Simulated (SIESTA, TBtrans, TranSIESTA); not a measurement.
# Ca(111) with the stacking steps - + - + -: electron transport, part 2 of 2

Which level of theory is enough for the transmission of Ca(111) with the stacking steps - + - + -? The current runs along the third cell vector; the first and last atoms are layers of the leads.

SIESTA 5.4.2, TranSIESTA 5.4.2 and TBtrans 5.4.2; PBE, numerical atomic orbitals (DZP), PseudoDojo norm-conserving files converted to PSML; other levels are named step by step (the session's first sound run).

So far, transmission at the Fermi level: step 4 (T(E) at 0 V, case PBE, DZP) 0.999; step 8 (LDA PseudoDojo norm-conserving, case functional LDA) 1.12; step 10 (case energy shift 0.02 Ry) 1.05.

## 13. Levels compared

This step: transmission of one junction over levels of basis, functional and code, with cost (SIESTA post-processed).

The levels are set side by side. They share one geometry, unless a row names other leads, so they differ by the settings that each row names.

Times from shared hosts; unsound rungs are left out. Ladder, by row:

| level | program | T at E_F, sum over listed spins | conductance (G0) | r.m.s. of T(E) from the first row | core-minutes, all zero-bias steps |
| --- | --- | --- | --- | --- | --- |
| PBE, DZP | TBtrans | 0.9995 | 1.003 | 0 | 1.48 |
| functional LDA | TBtrans | 1.116 | 1.093 | 0.06704 | 1.24 |
| energy shift 0.02 Ry | TBtrans | 1.05 | 1.019 | 0.04802 | 1.25 |

1e-10 stands for smaller values and for energies where a level's lead has no channel. Transmission against energy, zero at the Fermi level:

| energy (eV) | PBE, DZP | functional LDA | energy shift 0.02 Ry |
| --- | --- | --- | --- |
| -1.000 | 0.993 | 0.986 | 0.959 |
| -0.960 | 0.994 | 0.957 | 0.960 |
| -0.880 | 1.01 | 0.973 | 0.998 |
| -0.840 | 1.07 | 1.05 | 1.06 |
| -0.800 | 0.954 | 0.952 | 0.952 |
| -0.720 | 1.03 | 1.04 | 1.07 |
| -0.680 | 1.06 | 1.07 | 1.07 |
| -0.640 | 1.06 | 1.08 | 1.07 |
| -0.600 | 1.11 | 1.08 | 1.12 |
| -0.560 | 1.06 | 1.13 | 1.07 |
| -0.520 | 1.05 | 1.07 | 1.06 |
| -0.440 | 1.07 | 1.10 | 1.08 |
| -0.400 | 1.06 | 1.10 | 1.08 |
| -0.360 | 1.07 | 1.11 | 1.08 |
| -0.280 | 0.993 | 1.11 | 1.07 |
| -0.240 | 0.989 | 1.11 | 0.999 |
| -0.200 | 0.980 | 1.04 | 0.997 |
| -0.120 | 0.963 | 1.05 | 1.00 |
| -0.080 | 0.965 | 1.08 | 1.000 |
| -0.040 | 0.997 | 1.06 | 1.00 |
| 0.000 | 0.999 | 1.12 | 1.05 |
| 0.040 | 1.05 | 1.11 | 1.02 |
| 0.080 | 0.962 | 1.08 | 0.955 |
| 0.120 | 0.965 | 1.01 | 0.969 |
| 0.200 | 0.918 | 0.978 | 0.910 |
| 0.240 | 0.901 | 1.01 | 0.893 |
| 0.280 | 0.924 | 0.952 | 0.877 |
| 0.360 | 0.892 | 0.919 | 0.867 |
| 0.400 | 0.850 | 0.924 | 0.853 |
| 0.440 | 0.851 | 0.915 | 0.843 |
| 0.520 | 0.820 | 0.881 | 0.832 |
| 0.560 | 0.821 | 0.887 | 0.839 |
| 0.640 | 0.923 | 0.923 | 0.902 |
| 0.680 | 0.976 | 0.983 | 0.923 |
| 0.720 | 1.10 | 0.998 | 0.949 |
| 0.800 | 1.10 | 1.08 | 1.02 |
| 0.840 | 1.12 | 1.11 | 1.04 |
| 0.880 | 1.19 | 1.19 | 1.14 |
| 0.960 | 1.21 | 1.22 | 1.19 |
| 1.000 | 1.20 | 1.20 | 1.19 |

## 14. The electrode run with other settings

This step: BLYP, numerical atomic orbitals (DZP), PseudoDojo norm-conserving files converted to PSML; periodic bulk run (SIESTA 5.4.2).

System of this step: principal layer of the lead. The cell holds 3 atoms: 3 Ca. Its edges and angles: a = 3.903 Å, b = 3.903 Å, c = 9.561 Å, α = 90.0°, β = 90.0°, γ = 60.0°. The structure's axis is c.

Contents of ELEC.fdf:

```
SystemLabel ELEC
NumberOfAtoms 3
NumberOfSpecies 1
%block ChemicalSpeciesLabel
  1 20 Ca
%endblock ChemicalSpeciesLabel
LatticeConstant 1.0 Ang
%block LatticeVectors
  3.903229 0.000000 0.000000
  1.951615 3.380296 0.000000
  0.000000 0.000000 9.560920
%endblock LatticeVectors
AtomicCoordinatesFormat Ang
%block AtomicCoordinatesAndAtomicSpecies
  0.000000 0.000000 1.593487 1
  1.951615 1.126765 4.780460 1
  3.903229 2.253531 7.967434 1
%endblock AtomicCoordinatesAndAtomicSpecies
XC.Functional GGA
XC.Authors BLYP
PAO.BasisSize DZP
PAO.EnergyShift 0.01 Ry
PAO.SplitNorm 0.15
Mesh.Cutoff 300 Ry
ElectronicTemperature 600 K
Spin non-polarized
MaxSCFIterations 200
SCF.MustConverge true
SCF.DM.Tolerance 0.0001
SCF.H.Tolerance 0.001 eV
SCF.Mixer.Method Pulay
SCF.Mixer.Weight 0.05
SCF.Mixer.History 10
WriteMullikenPop 1
%block kgrid.MonkhorstPack
  8 0 0 0.0
  0 8 0 0.0
  0 0 10 0.0
%endblock kgrid.MonkhorstPack
Diag.ParallelOverK true
TS.HS.Save true
TS.DE.Save true
```

On the command line:

```
$ OMP_NUM_THREADS=1 mpirun -n 4 siesta ELEC.fdf > dzp.v0.lead.out
```

It took 1.8 s on 4 MPI ranks of AMD EPYC 9B45 (Zen 5), shared host; peak memory 0.2 GiB.

The run finished with changed settings (temperature = 600 and xc = "BLYP"); it serves as a test.

## 15. Self-consistent junction, 0 V (run 2)

This step: BLYP, numerical atomic orbitals (DZP), PseudoDojo norm-conserving files converted to PSML; open system by non-equilibrium Green functions (TranSIESTA 5.4.2).

System of this step: Ca(111) with the stacking steps - + - + -. The cell holds 18 atoms: 18 Ca. Cell: a = 3.903 Å, b = 3.903 Å, c = 57.366 Å, α = 90.0°, β = 90.0°, γ = 60.0°. Regions: left electrode layer, 3 atoms (3 Ca); scattering region, 12 atoms (12 Ca); right electrode layer, 3 atoms (3 Ca). The structure's axis is c.

Changed here: temperature 600 K, functional BLYP. The electronic temperature smooths the filling and the contour's poles. The pseudopotentials stay those of the first functional, a mismatch that the program tolerates. The electrode was run again at this level first.

Contents of DEV.fdf:

```
SystemLabel DEV
NumberOfAtoms 18
NumberOfSpecies 1
%block ChemicalSpeciesLabel
  1 20 Ca
%endblock ChemicalSpeciesLabel
LatticeConstant 1.0 Ang
%block LatticeVectors
  3.903229 0.000000 0.000000
  1.951615 3.380296 0.000000
  0.000000 0.000000 57.365523
%endblock LatticeVectors
AtomicCoordinatesFormat Ang
%block AtomicCoordinatesAndAtomicSpecies
  0.000000 0.000000 1.593487 1
  1.951615 1.126765 4.780460 1
  3.903229 2.253531 7.967434 1
  0.000000 0.000000 11.154407 1
  1.951615 1.126765 14.341381 1
  3.903229 2.253531 17.528354 1
  1.951615 1.126765 20.715328 1
  3.903229 2.253531 23.902301 1
  1.951615 1.126765 27.089275 1
  3.903229 2.253531 30.276248 1
  1.951615 1.126765 33.463222 1
  3.903229 2.253531 36.650195 1
  0.000000 0.000000 39.837169 1
  1.951615 1.126765 43.024142 1
  3.903229 2.253531 46.211116 1
  0.000000 0.000000 49.398089 1
  1.951615 1.126765 52.585063 1
  3.903229 2.253531 55.772036 1
%endblock AtomicCoordinatesAndAtomicSpecies
XC.Functional GGA
XC.Authors BLYP
PAO.BasisSize DZP
PAO.EnergyShift 0.01 Ry
PAO.SplitNorm 0.15
Mesh.Cutoff 300 Ry
ElectronicTemperature 600 K
Spin non-polarized
MaxSCFIterations 200
SCF.MustConverge true
SCF.DM.Tolerance 0.002
SCF.H.Tolerance 0.03 eV
TS.SCF.DM.Tolerance 0.0001
TS.SCF.H.Tolerance 2.205e-04 Ry
SCF.Mixer.Method Pulay
SCF.Mixer.Weight 0.05
SCF.Mixer.History 10
WriteMullikenPop 1
%block kgrid.MonkhorstPack
  8 0 0 0.0
  0 8 0 0.0
  0 0 2 0.0
%endblock kgrid.MonkhorstPack
%block TS.Elecs
  Left
  Right
%endblock TS.Elecs
%block TS.Elec.Left
  HS ELEC.TSHS
  DM-init bulk
  chemical-potential Left
  semi-inf-direction -A3
  electrode-position 1
  bulk true
  Eta 0.0001 eV
  Out-of-core true
  tbt.Out-of-core false
%endblock TS.Elec.Left
%block TS.Elec.Right
  HS ELEC.TSHS
  DM-init bulk
  chemical-potential Right
  semi-inf-direction +A3
  electrode-position end -1
  bulk true
  Eta 0.0001 eV
  Out-of-core true
  tbt.Out-of-core false
%endblock TS.Elec.Right
%block TS.ChemPots
  Left
  Right
%endblock TS.ChemPots
%block TS.ChemPot.Left
  mu V/2
  contour.eq
    begin
      C-Left
      T-Left
    end
%endblock TS.ChemPot.Left
%block TS.Contour.C-Left
  part circle
  from -70.0 eV + V/2 to -10 kT + V/2
  points 40
  method g-legendre
%endblock TS.Contour.C-Left
%block TS.Contour.T-Left
  part tail
  from prev to inf
  points 10
  method g-fermi
%endblock TS.Contour.T-Left
%block TS.ChemPot.Right
  mu -V/2
  contour.eq
    begin
      C-Right
      T-Right
    end
%endblock TS.ChemPot.Right
%block TS.Contour.C-Right
  part circle
  from -70.0 eV - V/2 to -10 kT - V/2
  points 40
  method g-legendre
%endblock TS.Contour.C-Right
%block TS.Contour.T-Right
  part tail
  from prev to inf
  points 10
  method g-fermi
%endblock TS.Contour.T-Right
TS.Elecs.Neglect.Principal true
TS.Contours.Eq.Pole 2.5 eV
%block TS.Contours.nEq
  neq
%endblock TS.Contours.nEq
%block TS.Contour.nEq.neq
  part line
  from -|V|/2 - 5 kT to |V|/2 + 5 kT
  delta 0.02 eV
  method mid-rule
%endblock TS.Contour.nEq.neq
Diag.ParallelOverK true
SaveElectrostaticPotential true
DM.UseSaveDM true
SolutionMethod transiesta
TS.Voltage 0 eV
TS.SCF.dQ.Converge false
TS.Contours.nEq.Eta 0.005 eV
```

On the command line:

```
$ OMP_NUM_THREADS=1 mpirun -n 4 siesta DEV.fdf > dzp.v0.scf0.out
```

Run time: 16 s. Hardware: 4 MPI ranks; peak memory 0.91 GiB.

The run finished with changed settings (temperature = 600 and xc = "BLYP"); it serves as a test.

Side by side:

| quantity | this run | sound run | difference |
| --- | --- | --- | --- |
| excess charge of the open region (e) | 3.670e-4 | 5.790e-4 | -2.1e-4 |

## 16. Transmission at zero bias

This step: BLYP, numerical atomic orbitals (DZP), PseudoDojo norm-conserving files converted to PSML; open system by non-equilibrium Green functions (TBtrans 5.4.2).

Contents of TBT.fdf:

```
TS.Voltage 0 eV
%block TBT.k
  14 0 0 0.0
  0 14 0 0.0
  0 0 1 0.0
%endblock TBT.k
%block TBT.Contour.line
  from -1.02 eV to 1.02 eV
  delta 0.04 eV
  method mid-rule
%endblock TBT.Contour.line
TBT.T.Bulk true
TBT.DOS.Gf true
TBT.T.Eig 0
TBT.Elecs.Eta 0.0001 eV
%include DEV.fdf
```

On the command line:

```
$ OMP_NUM_THREADS=1 mpirun -n 4 tbtrans TBT.fdf > dzp.v0.tbt0.out
```

Run time: 3.4 s. Hardware: 4 MPI ranks; peak memory 0.2 GiB.

The run finished with changed settings (temperature = 600 and xc = "BLYP"); it serves as a test.

Side by side:

| quantity | this run | sound run | difference |
| --- | --- | --- | --- |
| transmission at the Fermi level | 1.1145 | 0.99948 | 0.115 |
| open channels of the lead | 1.2596 | 1.1984 | 0.0612 |
| conductance (G₀) | 1.0691 | 1.0026 | 0.0664 |
| conductance per area (S/m²) | 6.278e14 | 5.888e14 | 3.9e13 |

One result that differs is the transmission at the Fermi level, 1.11 against 0.999.

## 17. What came out

* conductance, PBE, DZP: 1.00 G₀
* conductance, functional LDA: 1.09 G₀
* conductance, energy shift 0.02 Ry: 1.02 G₀

In words: The conductance is 1.00 G0 by PBE, DZP and spans 1.00 (PBE, DZP) to 1.09 G0 (functional LDA) over the 3 levels of the ladder counted here; side tests aren't counted. So the choice moves it by 9.0 %; the share of each level's own lead channels that is reflected runs from 12 to 17 %. In the case PBE, DZP the junction passes 83 % of what the lead's channels allow. Among rungs that give a conductance the cost spans 1.2 to 1.5 core-minutes on shared hosts, where costs within about 30 % count as alike and the number of cycles enters too; among the ladder's rungs the cheapest within 10 % of the conductance by PBE, DZP is functional LDA, energy shift 0.02 Ry or PBE, DZP, a match at the Fermi level that need not hold over the whole curve. The geometry stands as built, unrelaxed. The transverse mesh and the energy step were not refined, so the conductance is not shown to be converged. TranSIESTA warns that the electrodes have fewer than the 20 k-points along the current that it recommends. Of the session's 19 records, 4 are not shown: repeated electrode runs and relaxations, cycles of the same form as earlier ones, some side tests of settings, or summaries that rest on unsound runs.

[Logs are printed without paths, hosts, clocks, repeated set-up lines and the standing remarks that a program may print on its own settings, such as how far it seeks lower states.]

[Hosts, paths, dates, database ids (printed as entryN), source tags and the programs' standing remarks are cut or masked in the printed files.]
